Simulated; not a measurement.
# Stack of 1T-CaBr2 under Bi2Te2S quintuple layer, shifted by a third of the diagonal in a perpendicular field, part 4 of 4

Aim: how the stack of 1T-CaBr2 under Bi2Te2S quintuple layer, shifted by a third of the diagonal screens a field along its normal, and what the field does to its bands. A positive field points along +c.

Plane-wave DFT, PBE-D3(BJ), built-in PAW (the session's first sound run).

So far. Step 11 (Relaxing in the field, field -0.1 V/Å): The dipole is -0.131 e·Å, -0.122 e·Å from its value without field, and the gap on the mesh 1.001 eV. Step 12 (Response, atoms relaxed): The induced dipole is that of a conductor 14.24 Å thick.

### 13. With spin-orbit coupling

This step: plane-wave DFT, PBE, fully relativistic PAW with spin-orbit coupling.

Heavy atoms split their bands by spin-orbit coupling, so this run uses fully relativistic files and two-component states.

File input.yaml:

```yaml
crystal:
  lattice:
    - [4.2258395112, 0.0, 0.0]
    - [-2.1129197556, 3.659684369, 0.0]
    - [0.0, 0.0, 31.3520872365]
  atoms:
    - { symbol: Br, position: [0.6666666667, 0.3333333333, 0.2870622275] }
    - { symbol: Ca, position: [0.0, 0.0, 0.3372013264] }
    - { symbol: Br, position: [0.3333333333, 0.6666666667, 0.3870564048] }
    - { symbol: Te, position: [0.6666666667, 0.3333333333, 0.4878272593] }
    - { symbol: Bi, position: [0.0, 0.0, 0.5450608359] }
    - { symbol: S, position: [0.3333333333, 0.6666666667, 0.6002955513] }
    - { symbol: Bi, position: [0.6666666667, 0.3333333333, 0.6555604415] }
    - { symbol: Te, position: [0.0, 0.0, 0.7129377725] }
kpoints:
  mp_grid: { grid: [12, 12, 1] }
  band_path:
    path: [[0, 0, 0], [0.5, 0, 0], [0.33333333, 0.33333333, 0], [0, 0, 0]]
    npoints: 16
hamiltonian:
  xc: pbe
  pseudopotentials: { kind: paw_fr }
magnetization:
  noncollinear: true
  spin_orbit: true
scf:
  occupations: { method: fermi_dirac, width: 0.02585 }
  convergence: { dr2_threshold: 1.0e-09 }
efield:
  axis: 3
  dipole_correction: true
  ramp_position: 0.97
  ramp_width: 0.06
  amplitude: 0
output:
  write_potential: true
  write_density: true
  volumetric_format: npy
```

On the command line:

```bash
> dft run input.yaml --threads 4 --pin off --max-ram 12288MiB --backend cpu --events-out ev --progress --plain --runs-dir out
```

Numbers of over 12 decimals in the logs are rounded to 6 here.

Log:

```text
[...]
non-collinear run that drives no moment, with spin-orbit: no starting moment large enough to seed its density (crystal.atoms[].spin), no starting occupations that ask for one, no magnetisation constraint and no magnetic field, so the semilocal B_xc is pinned to zero
Crystal: 8 atoms, lattice volume = 484.868 Å³
Basis set: ecut = 420 eV, 9435 PW (Γ)
Bands: 112, of which v1, the nominal top of the filled ones, is band 92 counted from 1 (91 counted from 0)
Symmetry: 6 space group operations + 6 with time reversal
[...]
k-points: 19 of 144 (time reversal used)
Projection manifold: j_resolved (fully-relativistic pseudo-atomic orbitals)
[...]
SCF iter   1: F=—  HF=-47136.044387 eV  |F-HF|=—  |Δ(HF+E_count)|=         —  Δρ=1.71e-2  dr2=2.95e0  dr2_m=0.00e0 (ungated)  ethr=3.10e-3  |M|=0.00e0 ∫|m|=0.00e0 μB  |m|>n=0.0e0 m-floor=0.0e0 τ_xc=0.0e0  β_m=0.30  p=0.000 e·Å  D=9.79e-9 V/Å  ΔV_dip=-0.00 eV  dr2_dipole=2.71e-5  V_vac-E_F(+/−)=5.42/5.42 eV  ⟨swp⟩=10.0  Hψ=11161  notcnv=0  defer=74
[...]
spin=Noncollinear: Resta preconditioning applied to the charge; magnetization (m_x, m_y, m_z) channels mix plain (no charge-response kernel on spin).
SCF iter   2: F=—  HF=-47135.490867 eV  |F-HF|=—  |Δ(HF+E_count)|=   5.54e-1  Δρ=9.90e-3  dr2=8.34e-1  dr2_m=0.00e0 (ungated)  ethr=3.10e-3  |M|=0.00e0 ∫|m|=0.00e0 μB  |m|>n=0.0e0 m-floor=0.0e0 τ_xc=0.0e0  β_m=0.45  p=-0.001 e·Å  D=-1.92e-4 V/Å  ΔV_dip=0.01 eV  dr2_dipole=4.24e-5  V_vac-E_F(+/−)=5.32/5.32 eV  ⟨swp⟩=2.0  Hψ=2637  notcnv=0  defer=207
[...]
SCF iter  15: F=-47135.383167 eV  HF=-47135.383167 eV  |F-HF|=5.09e-11  |Δ(HF+E_count)|=  1.53e-10  Δρ=5.12e-8  dr2=9.53e-11  dr2_m=0.00e0 (ungated)  ethr=1.09e-12  |M|=0.00e0 ∫|m|=0.00e0 μB  |m|>n=0.0e0 m-floor=0.0e0 τ_xc=0.0e0  p=-0.010 e·Å  D=-3.63e-3 V/Å  ΔV_dip=0.11 eV  dr2_dipole=2.65e-11  V_vac-E_F(+/−)=5.03/4.92 eV  ⟨swp⟩=1.0  Hψ=4134  notcnv=0
SCF 1 converged in 15 iterations: F = -47135.383167 eV  dr2 = 9.53e-11
[...]
SCF converged after 15 iterations
Magnetization: |M| = 0.0000 μB,  M = (+0.0000, +0.0000, +0.0000) μB
Absolute magnetization: 0.0000 μB (∫|m|)
  site 0: m = (+0.0000, +0.0000, +0.0000) μB, |m| = 0.0000 μB  (R = 1.20 Å)
  site 1: m = (+0.0000, +0.0000, +0.0000) μB, |m| = 0.0000 μB  (R = 1.20 Å)
  site 2: m = (+0.0000, +0.0000, +0.0000) μB, |m| = 0.0000 μB  (R = 1.20 Å)
  site 3: m = (+0.0000, +0.0000, +0.0000) μB, |m| = 0.0000 μB  (R = 1.25 Å)
  site 4: m = (+0.0000, +0.0000, +0.0000) μB, |m| = 0.0000 μB  (R = 1.23 Å)
  site 5: m = (+0.0000, +0.0000, +0.0000) μB, |m| = 0.0000 μB  (R = 1.23 Å)
  site 6: m = (+0.0000, +0.0000, +0.0000) μB, |m| = 0.0000 μB  (R = 1.23 Å)
  site 7: m = (+0.0000, +0.0000, +0.0000) μB, |m| = 0.0000 μB  (R = 1.25 Å)
Free energy (F): -47135.383167 eV
[...]
Internal energy: -47135.383137 eV  (E = F + TS)
E sigma→0 (E₀):  -47135.383152 eV
Entropy (-TS):   -0.000030 eV (-0.004 meV/atom)
Fermi energy:    1.314148 eV
Dipole field:    D = -0.003623 V/Å  (p = -0.009708 e·Å, saw-weighted, corrected)
Work function:   Φ+ = 5.0287 eV   Φ− = 4.9151 eV
[...]
--- Band table (eV; the first three rows and the last of 19) ---
  k-point 0: bands = [... 88 lower, 0.8881, 0.8881, 1.0639, 1.0639, 1.4465, 1.4465, 2.5737, 2.5737, ... 16 higher]
  k-point 1: bands = [... 88 lower, 0.7989, 0.8131, 1.1287, 1.1388, 1.8797, 1.8943, 2.5111, 2.5215, ... 16 higher]
  k-point 2: bands = [... 88 lower, 0.7116, 0.7159, 0.9285, 0.9297, 2.1820, 2.1889, 2.8331, 2.8338, ... 16 higher]
  k-point 18: bands = [... 88 lower, 0.4447, 0.4468, 0.5918, 0.5937, 2.7428, 2.7559, 3.5788, 3.6165, ... 16 higher]
```

The job ended after 6.8 min (4 threads of Arm Neoverse V1, shared host; peak memory 4.7 GiB).

This step gave:

* dipole along the normal: -0.009708 e·Å
* gap along the path: 0.2975 eV
* smallest direct gap along the path: 0.3825 eV
* step between the vacuum levels: 0.1136 eV
* ionisation energy, upper face: 5.194 eV
* electron affinity, upper face: 4.896 eV
* ionisation energy, lower face: 5.080 eV
* gap, the smaller of path and mesh: 0.2975 eV

Electronic bands along the path, in eV, zero at the Fermi level of the run, which the smearing sets inside the gap:

| point | band 89 | band 90 | band 91 | band 92 | band 93 | band 94 | band 95 | band 96 |
| --- | --- | --- | --- | --- | --- | --- | --- | --- |
| Γ | -0.43 | -0.43 | -0.25 | -0.25 | 0.13 | 0.13 | 1.26 | 1.26 |
| halfway | -0.87 | -0.86 | -0.36 | -0.35 | 0.90 | 0.91 | 1.93 | 1.96 |
| M | -1.05 | -1.05 | -0.83 | -0.83 | 1.10 | 1.10 | 2.23 | 2.23 |
| halfway | -1.20 | -1.19 | -0.60 | -0.60 | 1.48 | 1.51 | 2.06 | 2.08 |
| K | -0.87 | -0.87 | -0.72 | -0.72 | 1.43 | 1.44 | 2.26 | 2.30 |
| halfway | -0.72 | -0.70 | -0.50 | -0.49 | 1.44 | 1.46 | 1.66 | 1.68 |
| Γ | -0.43 | -0.43 | -0.25 | -0.25 | 0.13 | 0.13 | 1.26 | 1.26 |

The gap is 0.30 eV, with the valence edge 5.19 eV and the conduction edge 4.90 eV under the upper vacuum level.

### 14. With spin-orbit coupling, field 0.3 V/Å

The same in a field along the normal.

Edit input.yaml of step 13 so:

```diff
@@ -16,5 +16,3 @@
   mp_grid: { grid: [12, 12, 1] }
-  band_path:
-    path: [[0, 0, 0], [0.5, 0, 0], [0.33333333, 0.33333333, 0], [0, 0, 0]]
-    npoints: 16
+  band_path: { path: [[0, 0, 0], [0.12, 0, 0]], npoints: 24 }
 hamiltonian:
@@ -31,5 +29,5 @@
   dipole_correction: true
-  ramp_position: 0.97
-  ramp_width: 0.06
-  amplitude: 0
+  ramp_position: 0.9684
+  ramp_width: 0.069
+  amplitude: 0.3
 output:
```

Log:

```text
[...]
Crystal: 8 atoms, lattice volume = 484.868 Å³
Basis set: ecut = 420 eV, 9435 PW (Γ)
Bands: 112, of which v1, the nominal top of the filled ones, is band 92 counted from 1 (91 counted from 0)
Symmetry: 6 space group operations + 6 with time reversal
[...]
k-points: 19 of 144 (time reversal used)
[...]
k-point 0: bands = [... 88 lower, 1.0971, 1.0971, 1.2921, 1.2921, 1.6634, 1.6634, 2.7924, 2.7924, ... 16 higher]
  k-point 1: bands = [... 88 lower, 1.0229, 1.0243, 1.3486, 1.3584, 2.0958, 2.1122, 2.7293, 2.7412, ... 16 higher]
  k-point 2: bands = [... 88 lower, 0.9266, 0.9323, 1.1470, 1.1513, 2.3928, 2.4124, 3.0345, 3.0700, ... 16 higher]
  k-point 18: bands = [... 88 lower, 0.6607, 0.6671, 0.8102, 0.8133, 2.9492, 2.9817, 3.7594, 3.8651, ... 16 higher]
[key lines of the parts left out:]
SCF converged after 15 iterations
Magnetization: |M| = 0.0000 μB,  M = (+0.0000, +0.0000, +0.0000) μB
Free energy (F): -47135.432755 eV
Fermi energy:    1.532599 eV
Dipole field:    D = 0.126998 V/Å  (p = 0.340297 e·Å, saw-weighted, corrected)
```

Run time: 5.2 min. Hardware: 4 threads; peak memory 4.7 GiB; 21 min of CPU time.

This step gave:

```yaml
dipole_along_the_normal: 0.3403 e·Å
gap_along_the_path: 0.2938 eV
smallest_direct_gap_along_the_path: 0.3713 eV
gap_the_smaller_of_path_and_mesh: 0.2938 eV
```

The dipole is 0.340 e·Å, and the gap 0.294 eV.

### 15. Varying the input

This step: plane-wave DFT, PBE-D3(BJ), built-in PAW.

An input spoilt on purpose, to show how the run answers: it repeats the earlier run at 0.03 V/Å with efield.amplitude from 0.03 to 0 and efield.dipole_correction from true to false, and scf.max_iter set to 50.

input.yaml, the sections that differ from step 14:

```yaml
kpoints:
  mp_grid: { grid: [12, 12, 1] }
  band_path:
    path: [[0, 0, 0], [0.5, 0, 0], [0.33333333, 0.33333333, 0], [0, 0, 0]]
    npoints: 16
hamiltonian:
  xc: pbe
  dispersion: d3bj
scf:
  occupations: { method: fermi_dirac, width: 0.02585 }
  convergence: { dr2_threshold: 1.0e-10 }
  max_iter: 50
efield:
  axis: 3
  dipole_correction: false
  ramp_position: 0.97
  ramp_width: 0.06
  amplitude: 0
# crystal, output: as in step 14
# magnetization: removed
```

Log:

```text
Error: invalid value for `efield.amplitude`: is zero with dipole_correction: false — the section would apply nothing; set a non-zero amplitude, enable dipole_correction, or remove the block
```

Run time: 0.03 s. Hardware: 4 threads; peak memory 0.031 GiB.

The input was rejected at the start.

The program's message: “Error: invalid value for `efield.amplitude`: is zero with dipole_correction: false — the section would apply nothing; set a non-zero amplitude, enable dipole_correction, or remove the block”

The fault put into the input: a field block that applies nothing.

### 16. A changed input

Another changed input: it repeats the earlier run at 0.03 V/Å with scf.convergence.dr2_threshold from 1e-10 to 0.0001.

Edit input.yaml of step 15 so:

```diff
@@ -24,10 +24,9 @@
   occupations: { method: fermi_dirac, width: 0.02585 }
-  convergence: { dr2_threshold: 1.0e-10 }
-  max_iter: 50
+  convergence: { dr2_threshold: 0.0001 }
 efield:
   axis: 3
-  dipole_correction: false
+  dipole_correction: true
   ramp_position: 0.97
   ramp_width: 0.06
-  amplitude: 0
+  amplitude: 0.03
 output:
```

Log:

```text
[...]
Crystal: 8 atoms, lattice volume = 484.868 Å³
Basis set: ecut = 420 eV, 9435 PW (Γ)
Bands: 56, of which v1, the nominal top of the filled ones, is band 46 counted from 1 (45 counted from 0)
Symmetry: 6 space group operations
[...]
k-points: 19 of 144 (time reversal used)
[...]
SCF iter   1: F=—  HF=-47049.132757 eV  |F-HF|=—  |Δ(HF+E_count)|=         —  Δρ=1.79e-2  dr2=3.26e0  ethr=3.10e-3  p=0.040 e·Å  D=1.48e-2 V/Å  ΔV_dip=-0.46 eV  dr2_dipole=6.97e-6  V_vac-E_F(+/−)=5.36/4.96 eV  ⟨swp⟩=12.1  Hψ=5573  notcnv=0  defer=2
[...]
SCF iter   9: F=-47048.373981 eV  HF=-47048.373981 eV  |F-HF|=8.00e-7  |Δ(HF+E_count)|=   9.10e-6  Δρ=1.07e-5  dr2=8.24e-7  ethr=1.23e-8  p=0.026 e·Å  D=9.62e-3 V/Å  ΔV_dip=-0.30 eV  dr2_dipole=2.22e-8  V_vac-E_F(+/−)=5.06/4.50 eV  ⟨swp⟩=11.8  Hψ=3574  notcnv=0
SCF 1 converged in 9 iterations: F = -47048.373981 eV  dr2 = 8.24e-7
[...]
SCF converged after 9 iterations
Free energy (F): -47048.373981 eV
[...]
Internal energy: -47048.373981 eV  (E = F + TS)
E sigma→0 (E₀):  -47048.373981 eV
Fermi energy:    1.525533 eV
Dipole field:    D = 0.009493 V/Å  (p = 0.025438 e·Å, saw-weighted, corrected)
Work function:   not extracted (applied field tilts the vacuum); planar V_es + V_field profile in the machine report
[...]
--- Band table (eV; the first three rows and the last of 19) ---
  k-point 0: bands = [... 42 lower, 0.4555, 0.6551, 0.7328, 0.7328, 2.0008, 2.8350, 2.8350, 3.6035, ... 6 higher]
  k-point 1: bands = [... 42 lower, 0.3563, 0.3718, 0.6819, 1.0002, 2.3992, 2.8747, 2.9583, 3.7426, ... 6 higher]
  k-point 2: bands = [... 42 lower, 0.1199, 0.5537, 0.5910, 0.7618, 2.6095, 3.2349, 3.4445, 3.8982, ... 6 higher]
  k-point 18: bands = [... 42 lower, -1.1402, -0.3672, 0.4931, 0.4956, 3.0065, 4.1117, 4.1236, 4.6608, ... 6 higher]
```

Wall time 43 s (4 threads); peak memory 1.3 GiB; 2.8 min of CPU time.

| quantity | this run | earlier run | difference |
| --- | --- | --- | --- |
| dipole along the normal (e·Å) | 0.02544 | 0.02578 | -3.4e-4 |
| gap along the path (eV) | 0.9997 | 0.9997 | 1.7e-5 |
| smallest direct gap along the path (eV) | 1.268 | 1.268 | 4.7e-5 |
| gap on the k-mesh (eV) | 1.001 | 1.001 | 1.8e-5 |

What moves beyond 0.01 in its unit (for the dipole 0.5 % and 5e-5 e·Å): dipole along the normal (-0.000339 e·Å).

The change shows in the results, which are not taken further.

### 17. Outcome

| Item | Value |
| --- | --- |
| gap without field | 1.000 eV |
| ionisation energy, upper face | 5.40 eV |
| electron affinity, upper face | 4.40 eV |
| step between the vacuum levels | 0.106 eV |
| equivalent conductor thickness, atoms held | 13.6 Å |
| equivalent conductor thickness, atoms relaxed | 14.2 Å |

**Reading.** The induced dipole equals that of a perfect conductor 13.59 Å thick, while the outer atoms lie 13.35 Å apart; an out-of-plane ε follows only once a thickness t is chosen, by 1 − 1/ε = 13.59 Å / t. The two faces differ: the vacuum level above lies 0.11 eV higher than the one below. The gap stays within 0.01 eV of 1.00 eV over the fields run, up to 0.25 V/Å in size. Letting the atoms follow the field adds 0.64 Å to the equivalent conductor thickness: the ionic part of the response. Semilocal functionals give gaps that are too small, and excitons are not included. The field series itself is without spin-orbit coupling.

[Logs are printed without paths, hosts, clocks, repeated set-up lines and the standing remarks that a program may print on its own settings, such as how far it seeks lower states.]

[Hosts, paths, dates, database ids (printed as entryN), source tags and the programs' standing remarks are cut or masked in the printed files.]

[Maps of the electrostatic potential energy from the program leave out the sawtooth potential of an applied field or a dipole correction, so their vacuum need not be flat; planar profiles and work functions include it.]
